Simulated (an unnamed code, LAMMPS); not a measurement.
# An extra electron or hole in glassy 58SiO2-12Al2O3-15BaO-15Li2O (mol %) (102 atoms), part 3 of 4

Aim: add and remove one electron in glassy 58SiO2-12Al2O3-15BaO-15Li2O (mol %) (102 atoms), with atoms held and relaxed, and read trapping energy and localisation.

unnamed code; Kohn-Sham DFT, PBE, PAW (set soft_2), plane waves.

The cell: 19 Si, 8 Al, 5 Ba, 10 Li and 60 O. The quench rate of 10 K/ps far exceeds what a furnace or splat quench reaches. The starting topology of bonds comes from the classical model. Sampling is at Γ alone, for a cell whose shortest periodic width is 11 Å. Spin–orbit coupling is left out.

So far. Step 6 (An extra electron, atoms relaxed): The relaxation converged after 5 steps, 0.0141 eV below its start, with a largest force component of 0.030 eV/Å. Step 6 (An extra electron, atoms relaxed): An extra electron, atoms relaxed: the energy stands 7.89 eV above that of the reference, with a moment of 0.84 μB.

### 7. An extra electron, levels at the relaxed geometry

A single point at the new geometry gives levels and spin density.

Contents of input.yaml:

```yaml
crystal:
  lattice:
    - [11.13835, 0.0, 0.0]
    - [0.0, 11.13835, 0.0]
    - [0.0, 0.0, 11.13835]
  atoms:
    - { symbol: Si, position: [0.32136, 0.86551, 0.83773] }
    - { symbol: Si, position: [0.48503, 0.07149, 0.88506] }
    - { symbol: Si, position: [0.8776, 0.55487, 0.27362] }
    - { symbol: Si, position: [0.64422, 0.39739, 0.50993] }
    - { symbol: Si, position: [0.88865, 0.22901, 0.97536] }
    - { symbol: Si, position: [0.05866, 0.89786, 0.72114] }
    [... 90 atom lines left out ...]
    - { symbol: O, position: [0.23672, 0.31257, 0.97089] }
    - { symbol: O, position: [0.8248, 0.6697, 0.78904] }
    - { symbol: O, position: [0.22424, 0.78902, 0.40233] }
    - { symbol: O, position: [0.54672, 0.35373, 0.6135] }
    - { symbol: O, position: [0.4079, 0.64589, 0.58195] }
    - { symbol: O, position: [0.41621, 0.56019, 0.0373] }
total_charge: -1
kpoints:
  mp_grid: { grid: [1, 1, 1] }
hamiltonian:
  xc: pbe
scf:
  occupations: { method: fermi_dirac, width: 0.01 }
  lower_state_search: "off"
output:
  forces: true
  stress: true
  populations: true
  dos:
    method: { smearing: { sigma: 0.08 } }
    de: 0.1
    projected: { site_lists: { Al: [Al], Ba: [Ba], Li: [Li], O: [O], Si: [Si] } }
  eigenvalues: true
  write_density: true
  write_potential: true
  volumetric_format: npy
magnetization:
  spin_polarized: true
  initial_magnetization: 1
```

Run with:

```console
$ dft run input.yaml --threads 4 --pin off --max-ram 8192MiB --backend cpu --events-out ev --progress --plain --runs-dir out
```

Numbers of over 12 decimals in the logs are rounded to 6 here.

What it wrote:

```text
[...]
Crystal: 102 atoms, lattice volume = 1381.855 Å³
Basis set: ecut = 420 eV, 27081 PW (Γ), exchange–correlation on 150×150×150 points (8 copies of the dense FFT grid, shifted against one another)
Bands: 373, of which v1, the nominal top of the filled ones, is band 271 counted from 1 (270 counted from 0)
Symmetry: 1 space group operations
[...]
k-points: 1
[...]
Starting moments: Σ|m| = 1 μB on 102 of 102 sites
[...]
SCF iter   1: F=—  HF=-82397.398827 eV  |F-HF|=—  |Δ(HF+E_count)|=         —  Δρ=4.59e-2 (↑4.56e-2 ↓4.59e-2)  dr2=1.74e2  dr2_m=8.27e-2  M=1.000 μB ∫|m|=1.040 μB  β_m=1.00  ethr=3.10e-3  ⟨swp⟩=8.0  Hψ=3928  notcnv=0  defer=174
[...]
SCF iter   2: F=—  HF=-82363.087747 eV  |F-HF|=—  |Δ(HF+E_count)|=         —  Δρ=2.42e-2 (↑2.42e-2 ↓2.41e-2)  dr2=6.82e1  dr2_m=8.87e-3  M=1.000 μB ∫|m|=1.048 μB  β_m=0.30  ethr=3.10e-3  ⟨swp⟩=3.0  Hψ=1385  notcnv=0  defer=195
[...]
SCF iter   7: F=—  HF=-82343.020834 eV  |F-HF|=—  |Δ(HF+E_count)|=   4.74e-2  Δρ=9.62e-4 (↑9.62e-4 ↓8.11e-4)  dr2=2.57e-2  dr2_m=4.87e-3  M=0.844 μB ∫|m|=0.883 μB  β_m=0.30  ethr=4.10e-5  ⟨swp⟩=6.0  Hψ=1420  notcnv=0  defer=191
[...]
SCF iter   9: F=—  HF=-82343.061648 eV  |F-HF|=—  |Δ(HF+E_count)|=   2.54e-2  Δρ=2.25e-4 (↑2.21e-4 ↓2.25e-4)  dr2=3.22e-3  dr2_m=2.71e-5  M=0.881 μB ∫|m|=0.913 μB  β_m=0.61  ethr=2.88e-6  ⟨swp⟩=6.5  Hψ=1133  notcnv=0  defer=191
[...]
SCF iter  17: F=-82343.062217 eV  HF=-82343.062217 eV  |F-HF|=1.23e-8  |Δ(HF+E_count)|=   7.06e-8  Δρ=9.05e-7 (↑9.05e-7 ↓7.73e-7)  dr2=4.34e-8  dr2_m=6.08e-10  M=0.845 μB ∫|m|=0.876 μB  β_m=0.89  ethr=1.54e-11  ⟨swp⟩=5.5  Hψ=3891  notcnv=0
SCF iter  18: F=-82343.062217 eV  HF=-82343.062217 eV  |F-HF|=1.73e-9  |Δ(HF+E_count)|=   1.73e-8  Δρ=2.46e-7 (↑2.46e-7 ↓2.15e-7)  dr2=6.43e-9  dr2_m=7.82e-11  M=0.845 μB ∫|m|=0.875 μB  ethr=8.01e-12  ⟨swp⟩=5.5  Hψ=4007  notcnv=0
SCF 1 converged in 18 iterations: F = -82343.062217 eV  dr2 = 6.43e-9
[...]
SCF converged after 18 iterations
Magnetization: 0.8446 μB (270.9223 up, 270.0777 down)
Absolute magnetization: 0.8771 μB (∫|ρ↑−ρ↓|, with the PAW one-centre terms)
[...]
Per-site moments (μB) at R_I (Å): [(0.00112092, 0.659610), (0.000933679, 0.653138), (0.00102743, 0.670473), (0.000787673, 0.659967), (0.00107461, 0.668961), [...]
Free energy (F): -82343.062217 eV
[...]
Internal energy: -82343.056756 eV  (E = F + TS)
E sigma→0 (E₀):  -82343.059486 eV
Entropy (-TS):   -0.005461 eV (-0.054 meV/atom)
Fermi energy:    7.856626 eV
[...]
Σ components = -82343.062217   (vs F -82343.062217, Δ=0.00e0)
--- Forces (eV/Å), atoms counted from 1 ---
  atom   1  Si     0.00459856     0.00061712    -0.01553024
  atom   2  Si     0.00863038    -0.00275750    -0.00791268
  atom   3  Si    -0.00820981     0.00105710     0.00265396
  atom   4  Si    -0.00771988    -0.00867361     0.00190768
[...]
atom 102  O     -0.00225024     0.01161950     0.00342326
  max |Σ_I F_I| component: 7.26e-5 eV/Å
--- Stress (GPa, compression-positive) ---
        0.585319       0.598312       0.150476
        0.598315      -0.525037       0.536205
        0.150477       0.536200       0.713852
  P = ⅓ Tr σ = 0.2580 GPa (2.580 kbar)
--- Band table (eV) ---
[...]
--- Löwdin populations: 102 sites ---
  site symbol       q [e]    m [muB]
     0     Si      2.3512     0.0053
     1     Si      2.3326     0.0056
     2     Si      2.2865     0.0071
[...]
101      O      6.9959     0.0035
  spilling = 0.012455 (of n_electrons = 541.000000)
```

It took 41 s on 4 threads of Intel Xeon Platinum 8488C (Sapphire Rapids), shared host; peak memory 3 GiB.

An extra electron, levels at the relaxed geometry: the energy stands 7.89 eV above that of the reference, with a moment of 0.84 μB.

The levels nearest the highest filled one (over half full), pooled over k-points and spins:

```
level less the highest filled one (eV)  occupation
                                 -4.22           1
                                 -4.15           1
                                 -4.15           1
                                     0       0.922
                                0.0495       0.078
                                  1.14           0
                                  1.28           0
                                  1.39           0
```

Spin density in the ab plane at fractional z = 0.402, with atoms of Si and Ba and Li and O within 0.2 Å of it.

Values in units of 1e-3 e/Å³, 13 rows by 16 columns, each cell a mean:
```
 0.5  0.5  0.3  0.3  0.5  0.8  0.7  0.6  0.6  0.5  0.7  0.9  1.0  1.0  0.8  0.5
 0.5  0.2  0.2  0.2  0.1  0.6  0.7  0.5  0.3  0.2  0.2  0.5  0.7  0.7  0.2  0.9
 0.4  0.2  0.0  1.2  0.8  0.3  0.6  0.4  0.0  1.3  0.9  0.1  0.5  0.6  0.4  0.4
 0.7  0.5  0.3  0.0  0.0  0.1  0.4  0.6  0.6  0.2  0.3  0.5  0.5  0.7  1.0  0.9
 1.0  0.9  0.6  0.3  0.1  0.4  0.4  0.7  1.0  0.8  0.5  0.7  0.4  0.7  1.1  1.1
 0.9  0.9  0.4  0.0  0.2  0.5  0.6  0.6  0.4  0.1  0.1  0.3  0.6  0.8  0.8  0.8
 0.8  0.9  0.6  0.2  0.3  0.5  0.5  0.5  0.3  0.0  0.1  0.3  0.5  0.2  1.6  0.3
 0.6  1.0  1.1  1.0  0.4  0.1  0.1  0.4  0.5  0.5  0.4  0.7  0.5  0.1  0.7  0.1
 0.5  0.5  0.6  0.4  0.2  0.1  0.2  0.5  0.4  0.2  1.2  0.2  0.4  0.5  0.5  0.4
 0.4  0.4  0.3  0.0  0.1  0.4  0.6  0.6  0.4  0.2  1.9  0.2  0.5  0.5  0.7  0.6
 0.6  0.7  0.8  0.6  0.6  0.6  0.6  0.6  0.5  0.4  0.4  0.3  0.4  0.4  0.6  0.7
 0.6  0.6  0.6  0.4  0.6  0.7  0.6  0.5  0.2  0.1  0.3  0.6  0.5  0.5  0.8  0.8
 0.9  0.6  0.0 -0.2  0.2  0.9  0.7  0.5  0.2  0.0  0.2  1.0  1.0  1.0  1.1  1.1
```
Columns run along a (11.1 Å), rows up along b (11.1 Å). Atoms in or near the plane, at fractional coordinates: Si at (0.70, 0.15), Si at (0.30, 0.91), Ba at (0.01, 0.85), Li at (0.34, 0.66), Li at (0.04, 0.31), O at (0.64, 0.29), O at (0.61, 0.80), O at (0.22, 0.79).

### 8. Neutral at the geometry of the electron

The neutral cell at the new geometry gives the energy of that geometry without the charge.

Contents of input.yaml:

```yaml
crystal:
  lattice:
    - [11.13835, 0.0, 0.0]
    - [0.0, 11.13835, 0.0]
    - [0.0, 0.0, 11.13835]
  atoms:
    [... the 102 atom lines of step 7 ...]
kpoints:
  mp_grid: { grid: [1, 1, 1] }
hamiltonian:
  xc: pbe
scf:
  occupations: { method: gaussian, width: 0.05 }
output:
  forces: true
  stress: true
  populations: true
  dos:
    method: { smearing: { sigma: 0.08 } }
    de: 0.1
    projected: { site_lists: { Al: [Al], Ba: [Ba], Li: [Li], O: [O], Si: [Si] } }
  eigenvalues: true
```

What it wrote:

```text
[...]
Crystal: 102 atoms, lattice volume = 1381.855 Å³
Basis set: ecut = 420 eV, 27081 PW (Γ), exchange–correlation on 150×150×150 points (8 copies of the dense FFT grid, shifted against one another)
Bands: 372, of which v1, the nominal top of the filled ones, is band 270 counted from 1 (269 counted from 0)
Symmetry: 1 space group operations
[...]
k-points: 1
[...]
SCF iter   1: F=—  HF=-82350.924580 eV  |F-HF|=—  |Δ(HF+E_count)|=         —  Δρ=1.75e-3  dr2=4.70e-2  ethr=1.77e-3  ⟨swp⟩=6.0  Hψ=1746  notcnv=0  defer=88
[...]
SCF iter   8: F=—  HF=-82350.937152 eV  |F-HF|=—  |Δ(HF+E_count)|=   7.47e-7  Δρ=5.29e-6  dr2=3.61e-7  ethr=2.54e-10  ⟨swp⟩=2.0  Hψ=533  notcnv=0  defer=94
SCF iter   9: F=-82350.937152 eV  HF=-82350.937152 eV  |F-HF|=1.52e-8  |Δ(HF+E_count)|=   1.36e-7  Δρ=1.37e-6  dr2=2.87e-8  ethr=1.85e-11  ⟨swp⟩=20.0  Hψ=2911  notcnv=0
SCF 1 converged in 9 iterations: F = -82350.937152 eV  dr2 = 2.87e-8
[...]
SCF converged after 9 iterations
Free energy (F): -82350.937152 eV
[...]
Internal energy: -82350.937152 eV  (E = F + TS)
E sigma→0 (E₀):  -82350.937152 eV
Fermi energy:    5.830756 eV
[...]
Σ components = -82350.937152   (vs F -82350.937152, Δ=0.00e0)
--- Forces (eV/Å), atoms counted from 1 ---
  atom   1  Si     0.06590994     0.03682296    -0.08589521
  atom   2  Si     0.01931777     0.00735144    -0.02746637
  atom   3  Si    -0.02819361    -0.07523571     0.12708068
  atom   4  Si    -0.05696244    -0.03949759     0.00938537
[...]
atom 102  O     -0.00283705     0.01799228     0.03903717
  max |Σ_I F_I| component: 7.03e-5 eV/Å
--- Stress (GPa, compression-positive) ---
        0.518938       0.629029       0.145203
        0.629033      -0.633224       0.570174
        0.145204       0.570168       0.671962
  P = ⅓ Tr σ = 0.1859 GPa (1.859 kbar)
--- Band table (eV) ---
[...]
--- Löwdin populations: 102 sites ---
  site symbol       q [e]
     0     Si      2.3452
     1     Si      2.3252
     2     Si      2.2793
[...]
101      O      6.9920
  spilling = 0.012379 (of n_electrons = 540.000000)
```

It took 13 s on 4 threads; peak memory 1.8 GiB.

Neutral at the geometry of the electron: the energy stands 0.0167 eV above that of the reference.

### 9. An extra hole, atoms held

The electron count changes by one with the atoms held: a vertical process, on a uniform background, with spin and a narrow Fermi–Dirac smearing. Its energy against the neutral cell hangs on the program's zero of potential.

Edit input.yaml of step 8 so:

```diff
@@ -6,3 +6,4 @@
   atoms:
-    [... the 102 atom lines of step 7 ...]
+    [... the 102 atom lines of step 4 ...]
+total_charge: 1
 kpoints:
@@ -12,3 +13,4 @@
 scf:
-  occupations: { method: gaussian, width: 0.05 }
+  occupations: { method: fermi_dirac, width: 0.01 }
+  lower_state_search: "off"
 output:
@@ -22 +24,7 @@
   eigenvalues: true
+  write_density: true
+  write_potential: true
+  volumetric_format: npy
+magnetization:
+  spin_polarized: true
+  initial_magnetization: 1
```

What it wrote:

```text
[...]
Crystal: 102 atoms, lattice volume = 1381.855 Å³
Basis set: ecut = 420 eV, 27081 PW (Γ), exchange–correlation on 150×150×150 points (8 copies of the dense FFT grid, shifted against one another)
Bands: 372, of which v1, the nominal top of the filled ones, is band 270 counted from 1 (269 counted from 0)
Symmetry: 1 space group operations
[...]
k-points: 1
[...]
Starting moments: Σ|m| = 1 μB on 102 of 102 sites
[...]
SCF iter   1: F=—  HF=-82412.413915 eV  |F-HF|=—  |Δ(HF+E_count)|=         —  Δρ=5.00e-2 (↑4.88e-2 ↓5.00e-2)  dr2=1.85e2  dr2_m=5.75e-1  M=1.000 μB ∫|m|=1.049 μB  β_m=1.00  ethr=3.10e-3  ⟨swp⟩=8.0  Hψ=3918  notcnv=0  defer=170
[...]
SCF iter   2: F=—  HF=-82374.862890 eV  |F-HF|=—  |Δ(HF+E_count)|=         —  Δρ=2.82e-2 (↑2.50e-2 ↓2.82e-2)  dr2=7.07e1  dr2_m=4.86e-1  M=0.260 μB ∫|m|=0.466 μB  β_m=0.30  ethr=3.10e-3  ⟨swp⟩=3.0  Hψ=1638  notcnv=0  defer=194
[...]
spin=Collinear: Kerker preconditioning applied to the charge; magnetization (m = ρ↑ − ρ↓) channel mixes plain (no charge-response kernel on spin).
SCF iter   3: F=—  HF=-82368.527140 eV  |F-HF|=—  |Δ(HF+E_count)|=    6.34e0  Δρ=1.93e-2 (↑1.87e-2 ↓1.93e-2)  dr2=4.72e1  dr2_m=4.38e-2  M=0.999 μB ∫|m|=1.069 μB  β_m=0.30  ethr=3.10e-3  ⟨swp⟩=2.5  Hψ=1137  notcnv=0  defer=194
SCF iter   4: F=—  HF=-82364.210591 eV  |F-HF|=—  |Δ(HF+E_count)|=    4.32e0  Δρ=1.88e-2 (↑1.32e-2 ↓1.88e-2)  dr2=3.39e1  dr2_m=5.39e-1  M=0.817 μB ∫|m|=0.977 μB  β_m=0.30  ethr=3.10e-3  ⟨swp⟩=2.0  Hψ=916  notcnv=0  defer=194
[...]
SCF iter  16: F=—  HF=-82354.531335 eV  |F-HF|=—  |Δ(HF+E_count)|=   3.67e-3  Δρ=5.67e-3 (↑1.58e-3 ↓5.67e-3)  dr2=1.07e0  dr2_m=8.77e-2  M=0.711 μB ∫|m|=0.845 μB  β_m=0.30  ethr=1.74e-4  ⟨swp⟩=2.0  Hψ=581  notcnv=0  defer=186
[...]
spin-set hold released at iteration 16 (site moments' squared step at or under half its running peak, from the soft ceiling on): the magnetisation degrees of freedom join the quasi-Newton model from the next iteration; the mixer history was flushed
SCF iter  17: F=—  HF=-82354.539250 eV  |F-HF|=—  |Δ(HF+E_count)|=   7.91e-3  Δρ=5.48e-3 (↑1.76e-3 ↓5.48e-3)  dr2=1.06e0  dr2_m=7.41e-2  M=0.999 μB ∫|m|=1.083 μB  β_m=0.25  ethr=1.74e-4  ⟨swp⟩=2.5  Hψ=788  notcnv=0  defer=186
SCF iter  18: F=—  HF=-82354.503500 eV  |F-HF|=—  |Δ(HF+E_count)|=   3.58e-2  Δρ=3.17e-3 (↑1.29e-3 ↓3.17e-3)  dr2=3.75e-1  dr2_m=3.37e-2  M=0.975 μB ∫|m|=1.053 μB  β_m=0.26  ethr=1.74e-4  ⟨swp⟩=1.0  Hψ=707  notcnv=0  defer=186
[...]
SCF iter  58: F=-82354.465225 eV  HF=-82354.465225 eV  |F-HF|=4.39e-9  |Δ(HF+E_count)|=  2.62e-10  Δρ=4.19e-7 (↑6.82e-8 ↓4.19e-7)  dr2=5.45e-9  dr2_m=5.61e-10  M=1.000 μB ∫|m|=1.092 μB  β_m=0.63  ethr=1.87e-12  ⟨swp⟩=5.0  Hψ=3104  notcnv=0
SCF iter  59: F=-82354.465225 eV  HF=-82354.465225 eV  |F-HF|=2.65e-9  |Δ(HF+E_count)|=  8.73e-11  Δρ=3.86e-7 (↑5.17e-8 ↓3.86e-7)  dr2=3.35e-9  dr2_m=4.96e-10  M=1.000 μB ∫|m|=1.092 μB  ethr=1.01e-12  ⟨swp⟩=4.5  Hψ=2801  notcnv=0
SCF 1 converged in 59 iterations: F = -82354.465225 eV  dr2 = 3.35e-9
[...]
SCF converged after 59 iterations
Magnetization: 1.0000 μB (270.0000 up, 269.0000 down)
Absolute magnetization: 1.0923 μB (∫|ρ↑−ρ↓|, with the PAW one-centre terms)
[...]
Per-site moments (μB) at R_I (Å): [(-8.851214916958017e-5, 0.659437), (-5.5696429024872665e-5, 0.652685), (1.9346470281893774e-5, 0.669597), (-4.650450460488086e-5, 0.659764), (-1.187283301061646e-5, 0.668997), [...]
Free energy (F): -82354.465225 eV
[...]
Internal energy: -82354.447788 eV  (E = F + TS)
E sigma→0 (E₀):  -82354.456506 eV
Entropy (-TS):   -0.017437 eV (-0.171 meV/atom)
Fermi energy:    3.394050 eV
[...]
Σ components = -82354.465225   (vs F -82354.465225, Δ=0.00e0)
--- Forces (eV/Å), atoms counted from 1 ---
  atom   1  Si    -0.07028006     0.09156909     0.00805601
  atom   2  Si    -0.08434408    -0.05802273     0.20600302
  atom   3  Si    -0.00548396    -0.14864399    -0.06289348
  atom   4  Si     0.08582155    -0.03130063     0.08043920
[...]
atom 102  O     -0.05913386     0.04158018     0.00392017
  max |Σ_I F_I| component: 6.56e-5 eV/Å
--- Stress (GPa, compression-positive) ---
        1.256624       0.642070       0.160252
        0.642073       0.142655       0.488781
        0.160253       0.488776       1.257144
  P = ⅓ Tr σ = 0.8855 GPa (8.855 kbar)
--- Band table (eV) ---
[...]
--- Löwdin populations: 102 sites ---
  site symbol       q [e]    m [muB]
     0     Si      2.3386    -0.0010
     1     Si      2.3173    -0.0009
     2     Si      2.2712    -0.0002
[...]
101      O      6.9891     0.0032
  spilling = 0.012230 (of n_electrons = 539.000000)
```

Run time: 78 s. Hardware: 4 threads; peak memory 3 GiB.

An extra hole, atoms held: the energy stands 3.51 eV below that of the reference, with a moment of 1.00 μB.

The levels nearest the highest filled one (over half full), pooled over k-points and spins:

```
level less the highest filled one (eV)  occupation
                               -0.0763           1
                               -0.0416       0.995
                               -0.0039        0.82
                                     0       0.756
                                0.0141       0.429
                                  4.59           0
                                  4.59           0
                                  5.89           0
```

Spin density in the ac plane at fractional y = 0.391, with atoms of Si and Al and Ba and O within 0.2 Å of it.

Values in units of 1e-2 e/Å³, 13 rows by 16 columns, each cell a mean:
```
0.0 0.0 0.0 0.0 0.0 0.0 0.0 0.0 0.0 0.0 0.0 0.0 0.0 0.0 0.0 0.0
0.0 0.0 0.0 0.0 0.0 0.0 0.0 0.0 0.0 0.0 0.0 0.0 0.0 0.0 0.0 0.0
0.0 0.0 0.0 0.0 0.0 0.1 0.0 0.0 0.0 0.0 0.0 0.0 0.0 0.0 0.0 0.0
0.0 0.0 0.0 0.0 0.7 1.8 0.0 0.0 0.0 0.0 0.0 0.0 0.0 0.0 0.0 0.0
0.0 0.0 0.0 0.0 0.4 0.8 0.0 0.0 0.1 0.0 0.0 0.0 0.0 0.0 0.0 0.0
0.3 0.1 0.0 0.0 0.0 0.0 0.0 0.0 0.1 0.0 0.0 0.0 0.2 0.1 0.0 0.0
0.1 0.0 0.0 0.0 0.1 1.1 0.5 0.0 0.0 0.0 0.0 0.0 0.0 0.0 0.0 0.0
0.0 0.0 0.0 0.0 0.0 0.2 0.3 0.0 0.0 0.0 0.0 0.0 0.0 0.0 0.0 0.0
0.0 0.0 0.0 0.0 0.0 0.0 0.0 0.0 0.0 0.0 0.0 0.0 0.0 0.0 0.0 0.0
0.0 0.0 0.0 0.0 0.0 0.0 0.1 0.1 0.0 0.0 0.0 0.0 0.0 0.0 0.0 0.0
0.0 0.1 0.2 0.0 0.0 0.0 0.2 0.0 0.0 0.0 0.0 0.0 0.0 0.0 0.0 0.0
0.0 0.1 0.1 0.0 0.0 0.0 0.0 0.0 0.0 0.0 0.0 0.0 0.0 0.0 0.0 0.0
0.0 0.0 0.0 0.0 0.0 0.0 0.0 0.0 0.0 0.0 0.0 0.0 0.0 0.0 0.0 0.0
```
Columns run along a (11.1 Å), rows up along c (11.1 Å). Atoms in or near the plane, at fractional coordinates: Si at (0.64, 0.51), Al at (0.30, 0.33), Ba at (0.48, 0.88), O at (0.36, 0.48), O at (0.78, 0.58), O at (0.41, 0.22), O at (0.32, 0.71).

### 10. An extra hole, atoms relaxed

The atoms now respond to the charge; the energy gained comes from screening by the atoms, from trapping if the charge localises, and from any strain left in the reference.

Input and log are left out; they have the form of those shown for this kind of step.

It took 4.2 min on 4 threads of Intel Xeon Platinum 8488C (Sapphire Rapids), shared host; peak memory 2.9 GiB; 16 min of CPU time.

The relaxation converged after 8 steps, 0.127 eV below its start, with a largest force component of 0.045 eV/Å.

An extra hole, atoms relaxed: the energy stands 3.64 eV below that of the reference, with a moment of 1.00 μB.

[end of part 3 of 4]

[Logs are printed without paths, hosts, clocks, repeated set-up lines and the standing remarks that a program may print on its own settings, such as how far it seeks lower states.]

[Hosts, paths, dates, database ids (printed as entryN), source tags and the programs' standing remarks are cut or masked in the printed files.]
